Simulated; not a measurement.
# What other settings do to the phonons of Y2CO2 monolayer, part 2 of 2

Aim: a phonon run on Y2CO2 monolayer at the usual settings, then tests of other inputs against it.

DFT PBEsol, scalar-relativistic, plane waves, PAW; PAW set soft_1.

So far, highest frequency on the path or at a solved wavevector (cm⁻¹): step 3 (response at finite wavevector) 537.

### Step 4. Test: a typed displacement of 0.3 Å

The change under test: a typed displacement of 0.3 Å. A short step drowns in force noise and a long one picks up anharmonic terms. Against the base run the input also has finite displacements, to which this key belongs, in place of linear response, in the unit cell and a cap on SCF iterations.

input.yaml reads:

```yaml
crystal:
  lattice:
    - [3.4919716954, 0.0, 0.0]
    - [-1.7459858477, 3.0241361975, 0.0]
    - [0.0, 0.0, 33.7057879802]
  atoms:
    - { symbol: C, position: [0.0, 0.0, 0.2966849494] }
    - { symbol: "Y", position: [0.3333333333, 0.6666666667, 0.3485361879] }
    - { symbol: "Y", position: [0.6666666667, 0.3333333333, 0.2448337109] }
    - { symbol: O, position: [0.6666666667, 0.3333333333, 0.3706391467] }
    - { symbol: O, position: [0.3333333333, 0.6666666667, 0.2227307521] }
  periodic: [true, true, false]
kpoints:
  mp_grid: { grid: [12, 12, 1] }
hamiltonian:
  xc: pbesol
  pseudopotentials: { kind: paw, paw: { folder: soft_1 }, xc_functional: pbe }
scf:
  occupations: { method: methfessel_paxton, width: 0.2 }
  max_iter: 50
output:
  eigenvalues: true
phonons:
  method: fd
  supercell: [1, 1, 1]
  amplitude: 0.3
```

The run is started by

```sh
$ dft run input.yaml --threads 4 --pin off --max-ram 16384MiB --backend cpu --events-out ev --progress --plain --runs-dir out
```

Numbers of over 12 decimals in the logs are rounded to 6 here.

The program printed:

```text
[...]
Crystal: 5 atoms, lattice volume = 355.940 Å³
Basis set: ecut = 420 eV, 6923 PW (Γ), exchange–correlation on 48×48×480 points (8 copies of the dense FFT grid, shifted against one another)
Bands: 24, of which v1, the nominal top of the filled ones, is band 19 counted from 1 (18 counted from 0)
Symmetry: 12 space group operations
k-points: 19 of 144
[...]
SCF iter   1: F=—  HF=-8967.101745 eV  |F-HF|=—  |Δ(HF+E_count)|=         —  Δρ=6.72e-2  dr2=1.89e1  ethr=3.10e-3  ⟨swp⟩=9.6  Hψ=3160  notcnv=0
[...]
SCF iter  13: F=-8962.083680 eV  HF=-8962.083680 eV  |F-HF|=7.40e-9  |Δ(HF+E_count)|=   1.92e-8  S|Δr|=    0.00e0  Δρ=3.91e-7  dr2=4.59e-10  ethr=2.63e-12  ⟨swp⟩=15.9  Hψ=4255  notcnv=0
SCF 1 converged in 13 iterations: F = -8962.083680 eV  dr2 = 4.59e-10
[...]
Symmetry: 2 space group operations
k-points: 43 of 144 (time reversal used)
[...]
iter 1 solved again at ethr=6.66e-4 eV; its pass at ethr=3.10e-3 eV (dr2=2.53e-1 eV) is discarded
[...]
SCF iter  11: F=-8961.932516 eV  HF=-8961.932516 eV  |F-HF|=1.80e-9  |Δ(HF+E_count)|=   2.24e-8  S|Δr|=    0.00e0  Δρ=1.63e-7  dr2=7.28e-11  ethr=1.00e-12  ⟨swp⟩=5.3  Hψ=6171  notcnv=0
SCF 2 converged in 11 iterations: F = -8961.932516 eV  dr2 = 7.28e-11
Symmetry: 6 space group operations
k-points: 19 of 144 (time reversal used)
[...]
SCF iter  14: F=-8961.744703 eV  HF=-8961.744703 eV  |F-HF|=1.91e-10  |Δ(HF+E_count)|=   2.95e-9  S|Δr|=    0.00e0  Δρ=6.85e-8  dr2=6.71e-11  ethr=1.00e-12  ⟨swp⟩=6.4  Hψ=2019  notcnv=0
SCF 3 converged in 14 iterations: F = -8961.744703 eV  dr2 = 6.71e-11
[...]
SCF iter  12: F=-8961.744703 eV  HF=-8961.744703 eV  |F-HF|=1.13e-9  |Δ(HF+E_count)|=   1.85e-8  S|Δr|=    0.00e0  Δρ=1.09e-7  dr2=4.99e-11  ethr=1.00e-12  ⟨swp⟩=5.1  Hψ=2711  notcnv=0
SCF 4 converged in 12 iterations: F = -8961.744703 eV  dr2 = 4.99e-11
[...]
SCF iter  12: F=-8961.434957 eV  HF=-8961.434957 eV  |F-HF|=1.85e-9  |Δ(HF+E_count)|=   6.61e-9  S|Δr|=    0.00e0  Δρ=1.07e-7  dr2=8.27e-11  ethr=1.00e-12  ⟨swp⟩=6.9  Hψ=4975  notcnv=0
SCF 5 converged in 12 iterations: F = -8961.434957 eV  dr2 = 8.27e-11
SCF iter   1: F=—  HF=-8961.948417 eV  |F-HF|=—  |Δ(HF+E_count)|=         —  Δρ=1.62e-2  dr2=1.56e0  ethr=3.10e-3  ⟨swp⟩=14.7  Hψ=8754  notcnv=0  defer=3
[...]
SCF iter  14: F=-8961.798154 eV  HF=-8961.798154 eV  |F-HF|=3.26e-10  |Δ(HF+E_count)|=   3.57e-9  S|Δr|=    0.00e0  Δρ=6.16e-8  dr2=2.03e-11  ethr=1.00e-12  ⟨swp⟩=7.3  Hψ=5319  notcnv=0
SCF 6 converged in 14 iterations: F = -8961.798154 eV  dr2 = 2.03e-11
[...]
SCF iter  13: F=-8961.424253 eV  HF=-8961.424253 eV  |F-HF|=6.62e-10  |Δ(HF+E_count)|=   1.34e-8  S|Δr|=    0.00e0  Δρ=1.36e-7  dr2=9.46e-11  ethr=1.00e-12  ⟨swp⟩=5.5  Hψ=5941  notcnv=0
SCF 7 converged in 13 iterations: F = -8961.424253 eV  dr2 = 9.46e-11
[...]
SCF 8 converged in 14 iterations: F = -8961.709709 eV  dr2 = 5.65e-12
the harmonic batch is solved at displacements of 0.0375 Å and a dr2 threshold of 1.0e-9 eV too, to whose constants those of the typed 0.3 Å and 1.0e-9 eV are held (scf.occupations.method, Limitations)
[...]
SCF 9 converged in 13 iterations: F = -8962.083680 eV  dr2 = 4.59e-10
[...]
SCF 10 converged in 10 iterations: F = -8962.081314 eV  dr2 = 1.35e-11
[...]
SCF 11 converged in 13 iterations: F = -8962.078493 eV  dr2 = 1.81e-11
[...]
SCF 12 converged in 12 iterations: F = -8962.078493 eV  dr2 = 3.59e-11
[...]
SCF 13 converged in 11 iterations: F = -8962.076695 eV  dr2 = 3.69e-11
[...]
SCF 14 converged in 10 iterations: F = -8962.077377 eV  dr2 = 8.71e-11
[...]
SCF 15 converged in 12 iterations: F = -8962.076262 eV  dr2 = 9.47e-11
[...]
SCF iter  12: F=-8962.076801 eV  HF=-8962.076801 eV  |F-HF|=5.09e-10  |Δ(HF+E_count)|=   1.38e-9  S|Δr|=    0.00e0  Δρ=8.56e-8  dr2=5.87e-11  ethr=1.00e-12  ⟨swp⟩=5.1  Hψ=4784  notcnv=0
SCF 16 converged in 12 iterations: F = -8962.076801 eV  dr2 = 5.87e-11
WARN: the harmonic batch is taken at displacements of 0.0375 Å and a dr2 threshold of 1.0e-9 eV from here on, in place of the typed 0.3 Å and 1.0e-9 eV, a step that its levels, its solves or its constants may not bear out (scf.occupations.method, Limitations); of what is allowed (1 % of a squared frequency or a pattern's product, and what the solves leave) the two part by 25.84
[...]
SCF iter   1: F=—  HF=-8967.101745 eV  |F-HF|=—  |Δ(HF+E_count)|=         —  Δρ=6.72e-2  dr2=1.89e1  ethr=3.10e-3  ⟨swp⟩=9.6  Hψ=3160  notcnv=0
[...]
SCF iter  13: F=-8962.083680 eV  HF=-8962.083680 eV  |F-HF|=7.40e-9  |Δ(HF+E_count)|=   1.92e-8  S|Δr|=    0.00e0  Δρ=3.91e-7  dr2=4.59e-10  ethr=2.63e-12  ⟨swp⟩=15.9  Hψ=4255  notcnv=0
SCF 17 converged in 13 iterations: F = -8962.083680 eV  dr2 = 4.59e-10
[...]
SCF iter   9: F=-8962.083089 eV  HF=-8962.083089 eV  |F-HF|=5.97e-10  |Δ(HF+E_count)|=   1.10e-8  S|Δr|=    0.00e0  Δρ=9.78e-8  dr2=3.32e-11  ethr=1.00e-12  ⟨swp⟩=7.2  Hψ=5337  notcnv=0
SCF 18 converged in 9 iterations: F = -8962.083089 eV  dr2 = 3.32e-11
[...]
SCF iter  12: F=-8962.082384 eV  HF=-8962.082384 eV  |F-HF|=3.64e-10  |Δ(HF+E_count)|=   4.00e-9  S|Δr|=    0.00e0  Δρ=5.16e-8  dr2=1.27e-11  ethr=1.00e-12  ⟨swp⟩=6.4  Hψ=1961  notcnv=0
SCF 19 converged in 12 iterations: F = -8962.082384 eV  dr2 = 1.27e-11
[...]
SCF iter  10: F=-8962.082384 eV  HF=-8962.082384 eV  |F-HF|=1.36e-9  |Δ(HF+E_count)|=   4.45e-9  S|Δr|=    0.00e0  Δρ=1.02e-7  dr2=6.07e-11  ethr=1.00e-12  ⟨swp⟩=6.3  Hψ=2121  notcnv=0
SCF 20 converged in 10 iterations: F = -8962.082384 eV  dr2 = 6.07e-11
[...]
SCF iter  10: F=-8962.081978 eV  HF=-8962.081978 eV  |F-HF|=1.82e-10  |Δ(HF+E_count)|=   8.12e-9  S|Δr|=    0.00e0  Δρ=8.31e-8  dr2=2.54e-11  ethr=1.00e-12  ⟨swp⟩=7.3  Hψ=5306  notcnv=0
SCF 21 converged in 10 iterations: F = -8962.081978 eV  dr2 = 2.54e-11
[...]
SCF iter  10: F=-8962.082064 eV  HF=-8962.082064 eV  |F-HF|=1.62e-10  |Δ(HF+E_count)|=   8.08e-9  S|Δr|=    0.00e0  Δρ=8.20e-8  dr2=2.10e-11  ethr=1.00e-12  ⟨swp⟩=7.1  Hψ=5283  notcnv=0
SCF 22 converged in 10 iterations: F = -8962.082064 eV  dr2 = 2.10e-11
[...]
SCF iter  12: F=-8962.081862 eV  HF=-8962.081862 eV  |F-HF|=3.27e-10  |Δ(HF+E_count)|=   1.27e-9  S|Δr|=    0.00e0  Δρ=5.85e-8  dr2=2.18e-11  ethr=1.00e-12  ⟨swp⟩=5.4  Hψ=3864  notcnv=0
SCF 23 converged in 12 iterations: F = -8962.081862 eV  dr2 = 2.18e-11
[...]
SCF iter  12: F=-8962.081930 eV  HF=-8962.081930 eV  |F-HF|=1.82e-10  |Δ(HF+E_count)|=  8.28e-10  S|Δr|=    0.00e0  Δρ=4.93e-8  dr2=1.79e-11  ethr=1.00e-12  ⟨swp⟩=5.1  Hψ=3782  notcnv=0
SCF 24 converged in 12 iterations: F = -8962.081930 eV  dr2 = 1.79e-11
the harmonic batch is taken at displacements of 0.01875 Å and a dr2 threshold of 1.0e-9 eV from here on, in place of 0.0375 Å and 1.0e-9 eV, a step that its levels, its solves or its constants may not bear out (scf.occupations.method, Limitations); of what is allowed (1 % of a squared frequency or a pattern's product, and what the solves leave) the two part by 0.29
SCF converged after 13 iterations
[...]
Free energy (F): -8962.083680 eV
[...]
Internal energy: -8962.078210 eV  (E = F + TS)
E sigma→0 (E₀):  -8962.082313 eV
Entropy (-TS):   -0.005470 eV (-1.094 meV/atom)
Fermi energy:    -5.789701 eV
[...]
--- Forces (eV/Å), atoms counted from 1 ---
  atom   1  C      0.00000000     0.00000000     0.00000000
  atom   2  Y      0.00000000    -0.00000000    -0.00004150
  atom   3  Y      0.00000000     0.00000000     0.00004150
  atom   4  O      0.00000000     0.00000000     0.00003074
  atom   5  O      0.00000000    -0.00000000    -0.00003074
  max |Σ_I F_I| component: 4.63e-17 eV/Å
--- Band table (eV; the first three rows and the last of 19) ---
  k-point 0: bands = [... 15 lower, -8.8249, -8.3261, -6.1012, -4.5944, -4.5944, -1.4208 (-1.4208°), -1.1046 (-1.1046°), -0.8096, ... 1 higher]
  k-point 1: bands = [... 15 lower, -8.6319, -8.2884, -5.9838, -4.9484, -4.7039, -1.4073 (-1.4073°), -1.0060 (-1.0060°), -0.7831, ... 1 higher]
  k-point 2: bands = [... 15 lower, -8.4458, -8.1778, -5.7844, -5.7072, -4.9549, -1.5336 (-1.5336°), -0.8247, -0.6534, ... 1 higher]
  k-point 18: bands = [... 15 lower, -7.9795, -7.9795, -6.5600, -6.5600, -6.5553, -1.7543, -0.8395, -0.2576, ... 1 higher]
  ° read free of the cell's end (the report's vacuum.weakly_bound_levels)
--- Phonons: 7 displaced members + reference (amplitude 0.01875 Å, Σ member SCF iterations 75) ---
  symmetry images taken by strict's conditions (phonons.symmetry_images: auto; settled by no image being taken that strict refuses)
  ASR residual: 2.524e-3 → 0.000e0 eV/Å²; symmetrization residual: 1.113e-3 eV/Å²
  largest component of a force at the reference: 4.2e-5 eV/Å
  ASR residual per site (eV/Å²): 2.52e-3 1.38e-3 1.38e-3 2.92e-4 2.92e-4
[...]
```

Wall time 2.6 min (4 threads of Arm Neoverse V2, shared host); peak memory 0.82 GiB; 10 min of CPU time.

Numbers from this step:

```yaml
sum_rule_residual_before_enforcement: 0.002524 eV/Å²
highest_optical_mode_at_the_zone_centre_no_lo_to_term: 443.9 cm⁻¹
lowest_optical_zone_centre_mode: 65.13 cm⁻¹
```

Patterns of degenerate modes are one choice out of their space. Modes at Γ, with each element's share of the kinetic energy:

| mode | frequency (cm⁻¹) | symmetry | C % | Y % | O % |
| --- | --- | --- | --- | --- | --- |
| 1 | 0.0 | acoustic | 5 | 80 | 14 |
| 2 | 0.0 | acoustic | 5 | 80 | 14 |
| 3 | 0.0 | acoustic | 5 | 80 | 14 |
| 4 | 65.1 | Eg | 0 | 86 | 14 |
| 5 | 65.1 | Eg | 0 | 86 | 14 |
| 6 | 105.4 | A1g | 0 | 86 | 14 |
| 7 | 279.9 | Eu | 93 | 7 | 0 |
| 8 | 279.9 | Eu | 93 | 7 | 0 |
| 9 | 401.0 | A2u | 46 | 18 | 36 |
| 10 | 419.9 | A1g | 0 | 14 | 86 |
| 11 | 430.1 | Eg | 0 | 14 | 86 |
| 12 | 430.1 | Eg | 0 | 14 | 86 |
| 13 | 437.6 | A2u | 49 | 1 | 50 |
| 14 | 443.9 | Eu | 2 | 13 | 85 |
| 15 | 443.9 | Eu | 2 | 13 | 85 |

With finite displacements and a typed displacement of 0.3 Å in place of linear response, the modes at Γ move by up to 0.2 cm⁻¹. The program judged the typed step too long and went on with 0.01875 Å, as its log says.

### Step 5. Test: cold smearing 0.2 eV

The change under test: cold smearing 0.2 eV. Smearing changes how the states near the Fermi level or the gap screen a displacement. Against the base run the input also has a 2×2×1 q mesh.

Changes to input.yaml since step 4:

```diff
@@ -18,4 +18,3 @@
 scf:
-  occupations: { method: methfessel_paxton, width: 0.2 }
-  max_iter: 50
+  occupations: { method: cold, width: 0.2 }
 output:
@@ -23,4 +22,11 @@
 phonons:
-  method: fd
-  supercell: [1, 1, 1]
-  amplitude: 0.3
+  method: dfpt
+  qmesh: [2, 2, 1]
+  temperatures: { t_max: 1000, t_step: 50 }
+  qpath:
+    path:
+      - [0.0, 0.0, 0.0]
+      - [0.5, 0.0, 0.0]
+      - [0.33333333, 0.33333333, 0.0]
+      - [0.0, 0.0, 0.0]
+    npoints: 10
```

The program printed:

```text
[...]
Crystal: 5 atoms, lattice volume = 355.940 Å³
Basis set: ecut = 420 eV, 6923 PW (Γ), exchange–correlation on 48×48×480 points (8 copies of the dense FFT grid, shifted against one another)
Bands: 24, of which v1, the nominal top of the filled ones, is band 19 counted from 1 (18 counted from 0)
Symmetry: 12 space group operations
k-points: 19 of 144 (irreducible under 6 space group operations, time reversal used)
[...]
SCF iter   1: F=—  HF=-8967.093368 eV  |F-HF|=—  |Δ(HF+E_count)|=         —  Δρ=6.76e-2  dr2=1.90e1  ethr=3.10e-3  ⟨swp⟩=9.6  Hψ=3160  notcnv=0
[...]
SCF iter  14: F=-8962.083396 eV  HF=-8962.083396 eV  |F-HF|=8.00e-11  |Δ(HF+E_count)|=  4.60e-10  S|Δr|=    0.00e0  Δρ=2.69e-8  dr2=2.91e-12  ethr=1.00e-12  ⟨swp⟩=18.5  Hψ=4414  notcnv=0
SCF 1 converged in 14 iterations: F = -8962.083396 eV  dr2 = 2.91e-12
[...]
SCF converged after 14 iterations
[...]
Free energy (F): -8962.083396 eV
[...]
Internal energy: -8962.083504 eV  (E = F + TS)
E sigma→0 (E₀):  -8962.083432 eV
Entropy (-TS):   0.000108 eV (0.022 meV/atom)
Fermi energy:    -5.775696 eV
[...]
--- Band table (eV; the first three rows and the last of 19) ---
  k-point 0: bands = [... 15 lower, -8.8216, -8.3243, -6.0942, -4.5748, -4.5748, -1.4150 (-1.4150°), -1.0977 (-1.0977°), -0.8085, ... 1 higher]
  k-point 1: bands = [... 15 lower, -8.6295, -8.2865, -5.9767, -4.9290, -4.6843, -1.3997 (-1.3997°), -1.0013 (-1.0013°), -0.7812, ... 1 higher]
  k-point 2: bands = [... 15 lower, -8.4434, -8.1760, -5.7762, -5.6890, -4.9354, -1.5250 (-1.5250°), -0.8185, -0.6496, ... 1 higher]
  k-point 18: bands = [... 15 lower, -7.9773, -7.9773, -6.5468, -6.5454, -6.5454, -1.7487, -0.8336, -0.2492, ... 1 higher]
  ° read free of the cell's end (the report's vacuum.weakly_bound_levels)
[...]
ASR residual: 4.994e-5 → 0.000e0 eV/Å²; symmetrization residual: 2.773e-6 eV/Å²
[...]
ASR residual per site (eV/Å²): 4.99e-5 2.94e-6 1.24e-6 4.06e-5 4.15e-5
[...]
--- Phonons (arbitrary-q DFPT): 2 irreducible q on the 2×2×1 mesh ---
[...]
interpolated dispersion: 31 rows × 15 modes
[...]
```

It took 3.8 min on 4 threads; peak memory 1.5 GiB.

Numbers from this step:

```
sum-rule residual before enforcement                       : 4.99e-5 eV/Å²
highest frequency on the path or at a solved wavevector    : 537.3 cm⁻¹
mean frequency                                             : 282.3 cm⁻¹
highest optical mode at the zone centre (no LO-TO term)    : 444.5 cm⁻¹
lowest optical zone-centre mode                            : 65.5 cm⁻¹
lowest mode on the q mesh (acoustic modes at Γ apart)      : 65.5 cm⁻¹
zero-point energy per atom                                 : 52.49 meV
heat capacity at 300 K                                     : 20.88 J/(mol atoms K)
vibrational entropy at 300 K                               : 24.47 J/(mol atoms K)
edges of the widest gap between branches, on path and mesh : 279.6, 363 cm⁻¹
```

Frequencies (cm⁻¹) solved at each irreducible wavevector; negative means imaginary. Frequencies by wavevector, by row:

```csv
q in reciprocal lattice units,star,mode 1,mode 2,mode 3,mode 4,mode 13,mode 14,mode 15
0 0 0,1,0,0,0,65.5,437.7,444.5,444.5
0 -0.5 0,3,71.8,101.3,125.5,134,425.8,506.1,537.3
```

Patterns of degenerate modes are one choice out of their space. Modes at Γ, with each element's share of the kinetic energy:

| mode | frequency (cm⁻¹) | symmetry | C % | Y % | O % |
| --- | --- | --- | --- | --- | --- |
| 1 | 0.0 | acoustic | 5 | 80 | 14 |
| 2 | 0.0 | acoustic | 5 | 80 | 14 |
| 3 | 0.0 | acoustic | 5 | 80 | 14 |
| 4 | 65.5 | Eg | 0 | 86 | 14 |
| 5 | 65.5 | Eg | 0 | 86 | 14 |
| 6 | 106.9 | A1g | 0 | 86 | 14 |
| 7 | 279.6 | Eu | 93 | 7 | 0 |
| 8 | 279.6 | Eu | 93 | 7 | 0 |
| 9 | 402.0 | A2u | 43 | 19 | 38 |
| 10 | 419.7 | A1g | 0 | 14 | 86 |
| 11 | 432.3 | Eg | 0 | 14 | 86 |
| 12 | 432.3 | Eg | 0 | 14 | 86 |
| 13 | 437.7 | A2u | 51 | 1 | 48 |
| 14 | 444.5 | Eu | 2 | 13 | 85 |
| 15 | 444.5 | Eu | 2 | 13 | 85 |

With cold smearing 0.2 eV the modes at Γ move by up to 2.4 cm⁻¹.

### Step 6. Test: Fermi-Dirac smearing 0.025 eV

The change under test: Fermi-Dirac smearing 0.025 eV. Smearing changes how the states near the Fermi level or the gap screen a displacement. Against the base run the input also has a 2×2×1 q mesh.

Changes to input.yaml since step 5:

```diff
@@ -18,3 +18,3 @@
 scf:
-  occupations: { method: cold, width: 0.2 }
+  occupations: { method: fermi_dirac, width: 0.025 }
 output:
```

The program printed:

```text
[...]
Crystal: 5 atoms, lattice volume = 355.940 Å³
Basis set: ecut = 420 eV, 6923 PW (Γ), exchange–correlation on 48×48×480 points (8 copies of the dense FFT grid, shifted against one another)
Bands: 24, of which v1, the nominal top of the filled ones, is band 19 counted from 1 (18 counted from 0)
Symmetry: 12 space group operations
k-points: 19 of 144 (irreducible under 6 space group operations, time reversal used)
[...]
SCF iter   1: F=—  HF=-8967.103445 eV  |F-HF|=—  |Δ(HF+E_count)|=         —  Δρ=6.70e-2  dr2=1.88e1  ethr=3.10e-3  ⟨swp⟩=11.4  Hψ=3317  notcnv=0
[...]
SCF iter  15: F=-8962.084521 eV  HF=-8962.084521 eV  |F-HF|=3.64e-12  |Δ(HF+E_count)|=  5.04e-10  Δρ=1.86e-8  dr2=8.07e-13  ethr=1.00e-12  ⟨swp⟩=17.4  Hψ=4050  notcnv=0
SCF 1 converged in 15 iterations: F = -8962.084521 eV  dr2 = 8.07e-13
[...]
SCF converged after 15 iterations
Free energy (F): -8962.084521 eV
[...]
Internal energy: -8962.073365 eV  (E = F + TS)
E sigma→0 (E₀):  -8962.078943 eV
Entropy (-TS):   -0.011155 eV (-2.231 meV/atom)
Fermi energy:    -5.781741 eV
[...]
--- Band table (eV; the first three rows and the last of 19) ---
  k-point 0: bands = [... 15 lower, -8.8247, -8.3262, -6.1001, -4.5907, -4.5907, -1.4202 (-1.4202°), -1.1036 (-1.1036°), -0.8096, ... 1 higher]
  k-point 1: bands = [... 15 lower, -8.6319, -8.2885, -5.9827, -4.9448, -4.7002, -1.4063 (-1.4063°), -1.0054 (-1.0054°), -0.7830, ... 1 higher]
  k-point 2: bands = [... 15 lower, -8.4458, -8.1779, -5.7831, -5.7039, -4.9513, -1.5324 (-1.5324°), -0.8239, -0.6530, ... 1 higher]
  k-point 18: bands = [... 15 lower, -7.9796, -7.9796, -6.5575, -6.5575, -6.5539, -1.7537, -0.8389, -0.2564, ... 1 higher]
  ° read free of the cell's end (the report's vacuum.weakly_bound_levels)
[...]
ASR residual: 8.826e-5 → 0.000e0 eV/Å²; symmetrization residual: 8.713e-5 eV/Å²
[...]
ASR residual per site (eV/Å²): 8.83e-5 1.68e-6 2.37e-6 4.08e-6 4.05e-6
[...]
--- Phonons (arbitrary-q DFPT): 2 irreducible q on the 2×2×1 mesh ---
[...]
interpolated dispersion: 31 rows × 15 modes
[...]
```

Elapsed: 4 min, on 4 threads; peak memory 1.5 GiB.

This step gave:

| Property | Result |
| --- | --- |
| sum-rule residual before enforcement | 8.83e-5 eV/Å² |
| highest frequency on the path or at a solved wavevector | 536.5 cm⁻¹ |
| mean frequency | 282.9 cm⁻¹ |
| highest optical mode at the zone centre (no LO-TO term) | 444.0 cm⁻¹ |
| lowest optical zone-centre mode | 65.26 cm⁻¹ |
| lowest mode on the q mesh (acoustic modes at Γ apart) | 65.26 cm⁻¹ |
| zero-point energy per atom | 52.59 meV |
| heat capacity at 300 K | 20.87 J/(mol atoms K) |
| vibrational entropy at 300 K | 24.38 J/(mol atoms K) |
| edges of the widest gap between branches, on path and mesh | 281.1, 363.3 cm⁻¹ |

Frequencies (cm⁻¹) solved at each irreducible wavevector; negative means imaginary. Frequencies by wavevector, by row:

```csv
q in reciprocal lattice units,star,mode 1,mode 2,mode 3,mode 4,mode 13,mode 14,mode 15
0 0 0,1,0,0,0,65.3,434.6,444,444
0 -0.5 0,3,69.6,99.9,125.6,135.1,424.8,505.2,536.5
```

Patterns of degenerate modes are one choice out of their space. Modes at Γ, with each element's share of the kinetic energy:

| mode | frequency (cm⁻¹) | symmetry | C % | Y % | O % |
| --- | --- | --- | --- | --- | --- |
| 1 | 0.0 | acoustic | 5 | 80 | 14 |
| 2 | 0.0 | acoustic | 5 | 80 | 14 |
| 3 | 0.0 | acoustic | 5 | 80 | 14 |
| 4 | 65.3 | Eg | 0 | 86 | 14 |
| 5 | 65.3 | Eg | 0 | 86 | 14 |
| 6 | 101.9 | A1g | 0 | 87 | 13 |
| 7 | 281.1 | Eu | 93 | 7 | 0 |
| 8 | 281.1 | Eu | 93 | 7 | 0 |
| 9 | 390.4 | A2u | 59 | 17 | 24 |
| 10 | 418.2 | A1g | 0 | 13 | 87 |
| 11 | 428.3 | Eg | 0 | 14 | 86 |
| 12 | 428.3 | Eg | 0 | 14 | 86 |
| 13 | 434.6 | A2u | 36 | 3 | 61 |
| 14 | 444.0 | Eu | 2 | 13 | 85 |
| 15 | 444.0 | Eu | 2 | 13 | 85 |

With Fermi-Dirac smearing 0.025 eV the modes at Γ move by up to 10.6 cm⁻¹.

### Step 7. Summary of results

| Property | Result |
| --- | --- |
| highest optical mode at the zone centre (no LO-TO term), base | 444 cm⁻¹ |
| lowest optical zone-centre mode, base | 65.1 cm⁻¹ |
| highest optical mode at the zone centre (no LO-TO term), a typed displacement of 0.3 Å | 444 cm⁻¹ |
| lowest optical zone-centre mode, a typed displacement of 0.3 Å | 65.1 cm⁻¹ |
| highest optical mode at the zone centre (no LO-TO term), cold smearing 0.2 eV | 444 cm⁻¹ |
| lowest optical zone-centre mode, cold smearing 0.2 eV | 65.5 cm⁻¹ |
| highest optical mode at the zone centre (no LO-TO term), Fermi-Dirac smearing 0.025 eV | 444 cm⁻¹ |
| lowest optical zone-centre mode, Fermi-Dirac smearing 0.025 eV | 65.3 cm⁻¹ |

**Reading.** Of the tests that ran, the largest move (10.6 cm⁻¹) comes with Fermi-Dirac smearing 0.025 eV. With finite displacements and a typed displacement of 0.3 Å in place of linear response, the modes at Γ move by up to 0.2 cm⁻¹. The program judged the typed step too long and went on with 0.01875 Å, as its log says. With cold smearing 0.2 eV the modes at Γ move by up to 2.4 cm⁻¹. With Fermi-Dirac smearing 0.025 eV the modes at Γ move by up to 10.6 cm⁻¹. With no gap, or one that is small against the smearing, the frequencies hang on the k mesh and the smearing, most of all near Kohn anomalies. In a sheet or slab the interpolated bending branch near Γ is rough, since the rotational sum rule isn't imposed. The PAW files were made for PBE and serve the other functionals too. The starting cell was built on a prototype and not taken from a measurement. These are harmonic frequencies at zero temperature: anharmonic shifts, linewidths and thermal expansion are left out.

[Logs are printed without paths, hosts, clocks, repeated set-up lines and the standing remarks that a program may print on its own settings, such as how far it seeks lower states.]

[Hosts, paths, dates, database ids (printed as entryN), source tags and the programs' standing remarks are cut or masked in the printed files.]
